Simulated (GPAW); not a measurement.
## P K ELNES/XANES of zinc-blende (GaP)₁₋ₓ(InP)ₓ at x = 0.25 from DFT

Aim: the P K edge in zinc-blende (GaP)₁₋ₓ(InP)ₓ at x = 0.25, one member of a composition series.

Method: X-ray absorption from dipole matrix elements to empty bands, plane-wave PAW LDA, in GPAW 26.7.0.

Report form: the programs' logs are mostly left out.

### 1. The starting structure

The cell holds 16 atoms: 6 Ga, 8 P and 2 In. Its edges and angles: a = 7.857 Å, b = 7.857 Å, c = 7.857 Å, α = 60.0°, β = 60.0°, γ = 60.0°. 16-atom zinc-blende cell, 2 of 8 Ga sites taken by In at random, lattice constants typed for the ends and interpolated (Vegard).

### 2. Relaxation

Bond lengths around the absorber set the edge shape, so the atoms are relaxed before any spectrum.

File relax.py:

```python
import numpy as np
from ase import Atoms
from ase.parallel import parprint, paropen
from gpaw import GPAW, PW, FermiDirac, Mixer, MixerDif, setup_paths
from ase.optimize import BFGS

atoms = Atoms('GaPGaPInPGaPGaPGaPGaPInP',
    cell=[[0, 5.5555, 5.5555],
     [5.5555, 0, 5.5555],
     [5.5555, 5.5555, 0]],
    scaled_positions=[[0.001158, 0.996927, 0.001142],
     [0.122482, 0.126526, 0.12099],
     [0.001066, 0.998325, 0.5004],
     [0.125757, 0.125068, 0.627138],
     [0.001124, 0.498334, 0.998969],
     [0.121556, 0.627469, 0.125752],
     [0.995716, 0.500818, 0.500333],
     [0.123733, 0.624818, 0.627285],
     [0.501031, 0.996225, 0.99989],
     [0.625784, 0.123948, 0.125176],
     [0.498123, 0.000199, 0.500513],
     [0.626951, 0.129121, 0.623486],
     [0.500485, 0.498122, 0.001666],
     [0.624081, 0.624147, 0.124796],
     [0.502658, 0.499326, 0.501767],
     [0.627382, 0.626304, 0.623731]],
    pbc=True)
atoms.calc = GPAW(legacy_gpaw=True, mode=PW(400, force_complex_dtype=True), xc='LDA', setups={},
    kpts={'size': (3, 3, 3), 'gamma': True}, occupations=FermiDirac(0.08),
    charge=0, mixer=Mixer(0.1, 5, 50), maxiter=150,
    convergence={'density': 0.0001, 'eigenstates': 1e-6}, txt='relax.txt')
steps = []
opt = BFGS(atoms, logfile='-')
opt.attach(lambda: steps.append([atoms.get_potential_energy(), float(np.linalg.norm(atoms.get_forces(), axis=1).max())]))
done = opt.run(fmax=0.05, steps=30)
out = dict(done=bool(done), steps=steps, frac=atoms.get_scaled_positions().tolist())
import json
with paropen('out.json', 'w') as f:
    json.dump(out, f)
```

Started as:

```bash
OMP_NUM_THREADS=1 mpirun -n 4 gpaw python relax.py
```

Elapsed: 2.6 min, on 4 MPI ranks of Arm Neoverse V2, shared host; peak memory 0.33 GiB.

In 5 steps the energy fell by 479 meV (energies extrapolated to zero smearing) and the largest force to 0.041 eV/Å. Atom 8 (P; the text counts from 1, the script from 0) is among those that moved most, by 0.11 Å.

### 3. Ground state of the crystal

A plain self-consistent run shows whether there is a gap, which decides the set-up of the core-hole run.

File scf.py:

```python
import numpy as np
from ase import Atoms
from ase.parallel import parprint, paropen
from gpaw import GPAW, PW, FermiDirac, Mixer, MixerDif, setup_paths
from gpaw.test import gen
setup_paths.insert(0, '.')
gen('P', name='nch1s', xcname='LDA', corehole=(1, 0, 0), write_xml=True)
from gpaw.mpi import world
world.barrier()

atoms = Atoms('GaPGaPInPGaPGaPGaPGaPInP',
    cell=[[0, 5.5555, 5.5555],
     [5.5555, 0, 5.5555],
     [5.5555, 5.5555, 0]],
    scaled_positions=[[0.9995628, 0.9988151, 0.0005159],
     [0.1297065, 0.1106353, 0.1289548],
     [0.0012999, 0.9995397, 0.4991482],
     [0.1248176, 0.1251189, 0.6253351],
     [0.0001265, 0.4990682, 0.0002178],
     [0.1289777, 0.6284746, 0.1301419],
     [0.9992046, 0.5003809, 0.5003498],
     [0.1159221, 0.6341813, 0.6152209],
     [0.4999396, 0.9986381, 0.9993627],
     [0.6245262, 0.1237773, 0.1252081],
     [0.5000947, 0.0012986, 0.5003879],
     [0.6307702, 0.1120436, 0.6290664],
     [0.4992109, 0.4990163, 0.0009814],
     [0.6152344, 0.6332178, 0.116214],
     [0.5007581, 0.5006422, 0.5011382],
     [0.6289295, 0.6308015, 0.6307794]],
    pbc=True)
atoms.calc = calc = GPAW(legacy_gpaw=True, mode=PW(400, force_complex_dtype=True), xc='LDA', setups={1: 'nch1s'},
    kpts={'size': (3, 3, 3), 'gamma': True}, occupations=FermiDirac(0.05),
    charge=0, mixer=Mixer(0.1, 5, 50), maxiter=150,
    convergence={'density': 0.0001, 'eigenstates': 1e-6}, txt='scf.txt')
energy = atoms.get_potential_energy() + calc.get_reference_energy()
ef = calc.get_fermi_level()
out = dict(energy=energy, fermi=ef, forces=atoms.get_forces().tolist())
parprint(f'all-electron energy {energy:.4f} eV, Fermi level {ef:.4f} eV')
ev = np.array([[calc.get_eigenvalues(k, s) for k in range(len(calc.get_ibz_k_points()))] for s in range(calc.get_number_of_spins())])
out['homo'], out['lumo'], out['counts'] = ev[ev < ef].max(), ev[ev > ef].min(), sorted(set((ev < ef).sum((0, 2)).tolist()))
out['filled'] = (ev[:, 0] < ef).sum(1).tolist()
import json
with paropen('out.json', 'w') as f:
    json.dump(out, f)
```

Started as:

```bash
OMP_NUM_THREADS=1 mpirun -n 4 gpaw python scf.py
```

Wall time 40 s (4 MPI ranks); peak memory 0.32 GiB; 2.6 min of CPU time.

The mesh shows a gap of 0.98 eV. The excited electron is kept all the same, so that all members of the series, with or without a gap, are treated alike.

### 4. Reference energy of the cell

The photon energy needs a difference of total energies, so the cell and mesh of the coming hole run are first run without a hole.

Edit scf.py of step 3 so:

```diff
@@ -32,3 +32,3 @@
 atoms.calc = calc = GPAW(legacy_gpaw=True, mode=PW(400, force_complex_dtype=True), xc='LDA', setups={1: 'nch1s'},
-    kpts={'size': (3, 3, 3), 'gamma': True}, occupations=FermiDirac(0.05),
+    kpts={'size': (3, 3, 3), 'gamma': True}, occupations=FermiDirac(0.02),
     charge=0, mixer=Mixer(0.1, 5, 50), maxiter=150,
```

Elapsed: 42 s, on 4 MPI ranks; peak memory 0.33 GiB.

Reference energy: -710778.991 eV with the cores included.

### 5. Spectrum with XCH, P atom 2

The holes are 7.9 Å apart. In GPAW the data set carries the hole's charge, so charge=0 means a charged cell and charge=-1 a neutral one. The excited electron is kept in the cell, where it fills the lowest empty states and screens the hole. After the field has converged, empty bands are computed with the density fixed and the dipole matrix elements are summed.

The absorber has 3 Ga at 2.38 Å and 1 In at 2.49 Å (distorted tetrahedral).

File xas.py:

```python
import numpy as np
from ase import Atoms
from ase.parallel import parprint, paropen
from gpaw import GPAW, PW, FermiDirac, Mixer, MixerDif, setup_paths
from gpaw.test import gen
setup_paths.insert(0, '.')
gen('P', name='fch1s', xcname='LDA', corehole=(1, 0, 1), write_xml=True)
from gpaw.mpi import world
world.barrier()

atoms = Atoms('GaPGaPInPGaPGaPGaPGaPInP',
    cell=[[0, 5.5555, 5.5555],
     [5.5555, 0, 5.5555],
     [5.5555, 5.5555, 0]],
    scaled_positions=[[0.9995628, 0.9988151, 0.0005159],
     [0.1297065, 0.1106353, 0.1289548],
     [0.0012999, 0.9995397, 0.4991482],
     [0.1248176, 0.1251189, 0.6253351],
     [0.0001265, 0.4990682, 0.0002178],
     [0.1289777, 0.6284746, 0.1301419],
     [0.9992046, 0.5003809, 0.5003498],
     [0.1159221, 0.6341813, 0.6152209],
     [0.4999396, 0.9986381, 0.9993627],
     [0.6245262, 0.1237773, 0.1252081],
     [0.5000947, 0.0012986, 0.5003879],
     [0.6307702, 0.1120436, 0.6290664],
     [0.4992109, 0.4990163, 0.0009814],
     [0.6152344, 0.6332178, 0.116214],
     [0.5007581, 0.5006422, 0.5011382],
     [0.6289295, 0.6308015, 0.6307794]],
    pbc=True)
atoms.calc = calc = GPAW(legacy_gpaw=True, mode=PW(400, force_complex_dtype=True), xc='LDA', setups={1: 'fch1s'},
    kpts={'size': (3, 3, 3), 'gamma': True}, occupations=FermiDirac(0.04),
    charge=-1, mixer=Mixer(0.1, 5, 50), maxiter=150,
    convergence={'density': 0.0001, 'eigenstates': 1e-6}, txt='scf.txt')
energy = atoms.get_potential_energy() + calc.get_reference_energy()
ef = calc.get_fermi_level()
out = dict(energy=energy, fermi=ef, forces=atoms.get_forces().tolist())
parprint(f'all-electron energy {energy:.4f} eV, Fermi level {ef:.4f} eV')
ev = np.array([[calc.get_eigenvalues(k, s) for k in range(len(calc.get_ibz_k_points()))] for s in range(calc.get_number_of_spins())])
out['homo'], out['lumo'], out['counts'] = ev[ev < ef].max(), ev[ev > ef].min(), sorted(set((ev < ef).sum((0, 2)).tolist()))
out['filled'] = (ev[:, 0] < ef).sum(1).tolist()

from ase.units import Ha
from gpaw.xas import dipole_matrix_elements
nb = int(calc.get_number_of_electrons() / 2) + 176
top, nb = nb, nb + 8 + nb // 12
nscf = calc.fixed_density(kpts={'size': (4, 4, 4), 'gamma': True}, nbands=nb,
    convergence={'bands': top, 'eigenstates': 5e-3}, maxiter=60, txt='nscf.txt')
cell = atoms.cell.array
ops = [cell.T @ U.T @ np.linalg.inv(cell.T) for U in nscf.wfs.kd.symmetry.op_scc]
filled = [42]  # bands filled in the ground state, by spin
E = np.arange(-6, 30, 0.1)
fwhm = np.interp(E, [4, 25], [0.9, 3.5])
Y, X, zero, highest = 0, 0, 1e9, 1e9
for spin in range(nscf.get_number_of_spins()):
    wfs = nscf.wfs
    mine = wfs.bd.get_slice()  # this rank's bands
    A = dipole_matrix_elements(wfs.setups[1])
    eps = np.zeros((wfs.kd.nibzkpts, nb))
    d = np.zeros((3, A.shape[1], wfs.kd.nibzkpts, nb), complex)
    for kpt in wfs.kpt_u:
        if kpt.s == spin and 1 in kpt.P_ani:
            eps[kpt.k, mine] = kpt.eps_n * Ha
            d[:, :, kpt.k, mine] = (kpt.weight * wfs.nspins / 2) ** 0.5 * np.inner(A, kpt.P_ani[1])
    world.sum(eps)
    world.sum(d)
    T = np.einsum('amkn,bmkn->abkn', d, d.conj()).real
    T = sum(np.einsum('ai,ijkn,bj->abkn', R, T, R) for R in ops) / len(ops)
    empty = np.ones_like(eps, bool) & (np.arange(nb) >= filled[spin])
    zero, highest = min(zero, eps[empty].min()), min(highest, eps[:, top - 1].min())
    lines = [(eps, T, empty)] if spin == 0 else lines + [(eps, T, empty)]
for eps, T, empty in lines:
    f = np.einsum('aakn->akn', T).reshape(3, -1)
    x = eps.ravel() - zero
    w = np.interp(x, E, fwhm) / 2.35482
    g = np.exp(-0.5 * ((E[:, None] - x) / w) ** 2) / (w * (2 * np.pi) ** 0.5)
    Y = Y + (f * empty.ravel()) @ g.T
    X = X + (f * ~empty.ravel()) @ g.T
out.update(E=E.round(2).tolist(), xas=Y.tolist(), xes=X.tolist(), zero=zero, valid=highest - zero, nk=len(eps), nb=nb)
for i in range(0, len(E), 10):
    parprint(f'{E[i]:7.2f}', *(f'{v:10.3e}' for v in Y[:, i]))
import json
with paropen('out.json', 'w') as f:
    json.dump(out, f)
```

Started as:

```bash
OMP_NUM_THREADS=1 mpirun -n 4 gpaw python xas.py
```

The job ended after 5.3 min (4 MPI ranks; peak memory 0.72 GiB; 21 min of CPU time).

The P K spectrum, P atom 2, excited-electron core hole (neutral cell) (energy from the bottom of the conduction band, which holds the excited electron; intensity scaled to a mean of 1 over the first 20 eV):

```csv
E (eV),intensity
-2.0,0.00
-1.5,0.00
-1.0,0.00
-0.5,0.00
0.0,0.05
0.5,0.33
1.0,1.07
1.5,1.63
2.0,1.50
2.5,1.32
3.0,1.16
3.5,1.87
4.0,2.16
4.5,1.45
5.0,1.11
5.5,0.95
6.0,1.12
6.5,1.48
7.0,1.43
7.5,1.12
8.0,1.02
8.5,1.04
9.0,0.95
9.5,0.81
10.0,0.71
10.5,0.68
11.0,0.71
11.5,0.77
12.0,0.83
12.5,0.90
13.0,0.95
13.5,0.97
14.0,0.95
14.5,0.90
15.0,0.85
15.5,0.83
16.0,0.81
16.5,0.79
17.0,0.77
17.5,0.75
18.0,0.72
18.5,0.69
19.0,0.69
19.5,0.70
20.0,0.71
20.5,0.72
21.0,0.72
21.5,0.72
22.0,0.72
22.5,0.73
23.0,0.76
23.5,0.79
24.0,0.83
24.5,0.87
25.0,0.89
25.5,0.90
26.0,0.89
26.5,0.88
```

Main maxima below 24 eV (height): 1.6 eV (1.64), 3.8 eV (2.24), 6.7 eV (1.53) and 13.5 eV (0.97). A K edge sees empty p states on the absorber.

The total-energy difference is 2147.15 eV. One term is added: -15.84 eV, since the hole is spin-paired here and a spin-polarised one costs that much less in the free atom (computed apart). The photon energy is then 2131.31 eV. The functional leaves an error in such absolute values: in the free atom LDA prices this hole 8.5 eV below PBE (computed apart), and PBE is itself good to a few eV.

### 6. Reference energy of the cell

The absorbing element, whose data set is made anew, changes for the next run, so it gets a reference energy of its own.

Edit scf.py of step 4 so:

```diff
@@ -6,3 +6,3 @@
 setup_paths.insert(0, '.')
-gen('P', name='nch1s', xcname='LDA', corehole=(1, 0, 0), write_xml=True)
+gen('Ga', name='nch1s', xcname='LDA', corehole=(1, 0, 0), write_xml=True)
 from gpaw.mpi import world
@@ -31,3 +31,3 @@
     pbc=True)
-atoms.calc = calc = GPAW(legacy_gpaw=True, mode=PW(400, force_complex_dtype=True), xc='LDA', setups={1: 'nch1s'},
+atoms.calc = calc = GPAW(legacy_gpaw=True, mode=PW(400, force_complex_dtype=True), xc='LDA', setups={2: 'nch1s'},
     kpts={'size': (3, 3, 3), 'gamma': True}, occupations=FermiDirac(0.02),
```

Started as:

```bash
OMP_NUM_THREADS=1 mpirun -n 4 gpaw python scf.py
```

Run time: 40 s. Hardware: 4 MPI ranks; peak memory 0.33 GiB.

Reference energy: -710778.991 eV with the cores included.

### 7. Spectrum with XCH, Ga atom 3

The holes are 7.9 Å apart. The excited electron is kept in the cell, where it fills the lowest empty states and screens the hole. After the field has converged, empty bands are computed with the density fixed and the dipole matrix elements are summed.

The absorber has 1 P at 2.35 Å, 2 P at 2.38 Å and 1 P at 2.41 Å (distorted tetrahedral).

Edit xas.py of step 5 so:

```diff
@@ -6,3 +6,3 @@
 setup_paths.insert(0, '.')
-gen('P', name='fch1s', xcname='LDA', corehole=(1, 0, 1), write_xml=True)
+gen('Ga', name='fch1s', xcname='LDA', corehole=(1, 0, 1), write_xml=True)
 from gpaw.mpi import world
@@ -31,3 +31,3 @@
     pbc=True)
-atoms.calc = calc = GPAW(legacy_gpaw=True, mode=PW(400, force_complex_dtype=True), xc='LDA', setups={1: 'fch1s'},
+atoms.calc = calc = GPAW(legacy_gpaw=True, mode=PW(400, force_complex_dtype=True), xc='LDA', setups={2: 'fch1s'},
     kpts={'size': (3, 3, 3), 'gamma': True}, occupations=FermiDirac(0.04),
@@ -53,3 +53,3 @@
 E = np.arange(-6, 30, 0.1)
-fwhm = np.interp(E, [4, 25], [0.9, 3.5])
+fwhm = np.interp(E, [4, 25], [1.82, 3.5])
 Y, X, zero, highest = 0, 0, 1e9, 1e9
@@ -58,3 +58,3 @@
     mine = wfs.bd.get_slice()  # this rank's bands
-    A = dipole_matrix_elements(wfs.setups[1])
+    A = dipole_matrix_elements(wfs.setups[2])
     eps = np.zeros((wfs.kd.nibzkpts, nb))
@@ -62,5 +62,5 @@
     for kpt in wfs.kpt_u:
-        if kpt.s == spin and 1 in kpt.P_ani:
+        if kpt.s == spin and 2 in kpt.P_ani:
             eps[kpt.k, mine] = kpt.eps_n * Ha
-            d[:, :, kpt.k, mine] = (kpt.weight * wfs.nspins / 2) ** 0.5 * np.inner(A, kpt.P_ani[1])
+            d[:, :, kpt.k, mine] = (kpt.weight * wfs.nspins / 2) ** 0.5 * np.inner(A, kpt.P_ani[2])
     world.sum(eps)
```

Started as:

```bash
OMP_NUM_THREADS=1 mpirun -n 4 gpaw python xas.py
```

It took 5.4 min on 4 MPI ranks; peak memory 0.72 GiB.

The Ga K spectrum, Ga atom 3, excited-electron core hole (neutral cell) (energy from the bottom of the conduction band, which holds the excited electron; intensity scaled to a mean of 1 over the first 20 eV):

```csv
E (eV),isotropic,ε ∥ x,ε ∥ y
-2.0,0.00,0.00,0.00
-1.0,0.01,0.01,0.01
0.0,0.12,0.11,0.15
1.0,0.51,0.47,0.60
2.0,1.01,0.97,1.08
3.0,1.44,1.43,1.44
4.0,1.77,1.79,1.73
5.0,1.40,1.43,1.36
6.0,0.97,0.98,0.95
7.0,0.94,0.95,0.93
8.0,0.95,0.95,0.95
9.0,0.93,0.94,0.91
10.0,1.06,1.07,1.03
11.0,1.14,1.14,1.13
12.0,1.07,1.06,1.09
13.0,1.01,1.01,1.03
14.0,0.99,0.98,0.99
15.0,0.92,0.92,0.92
16.0,0.89,0.90,0.88
17.0,0.88,0.90,0.86
18.0,0.81,0.82,0.80
19.0,0.74,0.75,0.72
20.0,0.74,0.75,0.73
21.0,0.78,0.79,0.78
22.0,0.79,0.80,0.79
23.0,0.77,0.77,0.77
24.0,0.77,0.77,0.78
25.0,0.82,0.82,0.83
26.0,0.89,0.89,0.91
```

Main maxima below 26 eV (height): 4.0 eV (1.77) and 11.0 eV (1.14). 

The energy difference (zero at 10381 eV) isn't read as a photon energy: for so heavy an absorber the terms left out (the hole's spin, the functional's error) amount to tens of eV or more.

### 8. Summary of results

* absorber and edge: P K, atom 2 of the ground-state input (counted from 1)
* surroundings: 3 Ga at 2.38 Å and 1 In at 2.49 Å (distorted tetrahedral)
* highest intensity below 16 eV: 3.8 eV above the zero, height 2.24
* photon energy of the zero, with the added terms: 2131.3 eV (raw 2147.2 eV; LDA puts this hole about 8 eV below PBE, itself good to a few eV)

In words: The P K edge of atom 2, with 3 Ga at 2.38 Å and 1 In at 2.49 Å (distorted tetrahedral), has its highest intensity of the first 16 eV at 3.8 eV above the zero, near 2135 eV in photon energy (LDA puts this hole about 8 eV below PBE, itself good to a few eV), 2.2 times the mean level of the first 20 eV (Gaussian full width 0.9 eV up to 4 eV, rising linearly to 3.5 eV at 25 eV). The mesh is coarse (0.24 Å⁻¹ between points), so small maxima may be mesh ripples. Lifetime broadening is put in by hand, and intensities beyond about 20 eV depend on it and on the partial waves; weight that the partial waves miss at high energy is lost.

[Logs are printed without paths, hosts, clocks, repeated set-up lines and the standing remarks that a program may print on its own settings, such as how far it seeks lower states.]

[Hosts, paths, dates, database ids (printed as entryN), source tags and the programs' standing remarks are cut or masked in the printed files.]

[Lists of maxima count a maximum above −3 eV only where it reaches 4 % of the highest in the window and stands out from its surroundings by 2 % of it (1.5 % where it reaches 55 %); shoulders and weaker maxima are passed over, and of the rest the first, up to two pre-edge ones and the few strongest are named.]
